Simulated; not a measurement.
Records of electronic-structure calculations.

```
W(100) slab, 5 layers: from the cell to its phonons
1.0
     3.07999    0.00000    0.00000
     0.00000    3.07999    0.00000
     0.00000    0.00000   36.45999
W
5
Direct
  0.00000 0.00000 0.17992
  0.50000 0.50000 0.22061
  0.00000 0.00000 0.26509
  0.50000 0.50000 0.30956
  0.00000 0.00000 0.35025
# method: DFT PBEsol, scalar-relativistic, plane waves, PAW; PAW set soft_1
# program: unnamed code
# settings of one run: cutoff 420 eV, 12×12×1 k-mesh, 2×2×1 q-mesh, Methfessel-Paxton occupations, smearing width 0.2 eV, PAW set soft 1
# cost: 2 runs, 12 min in all on 8 threads of Arm Neoverse V1, shared host (the runs of this entry)
# notes: Values taken over the cell’s volume include its vacuum. The program’s warnings: symmetry narrowed by fft grid and vibrations at or below zero. With no gap, or one that is small against the smearing, the frequencies hang on the k mesh and the smearing, most of all near Kohn anomalies. In a sheet or slab the interpolated bending branch near Γ is rough, since the rotational sum rule isn’t imposed. Spin-orbit coupling is left out, which can matter for the heavy elements here. The PAW files were made for PBE and serve the other functionals too. The starting cell was built on a prototype and not taken from a measurement. [rest of the remark cut]
# space group (within 0.01 Å): P4/mmm
# area per atom: 1.90 Å²
# electronic character: no gap on this mesh
# highest optical mode at the zone centre (no LO-TO term): 201 cm⁻¹
# lowest optical zone-centre mode: 60.2 cm⁻¹
# lowest mode on the q mesh (acoustic modes at Γ apart): -101 cm⁻¹
# highest frequency on the path or at a solved wavevector: 233 cm⁻¹
# imaginary modes on the 2×2×1 q mesh: yes
```

[Logs are printed without paths, hosts, clocks, repeated set-up lines and the standing remarks that a program may print on its own settings, such as how far it seeks lower states.]

[Hosts, paths, dates, database ids (printed as entryN), source tags and the programs' standing remarks are cut or masked in the printed files.]
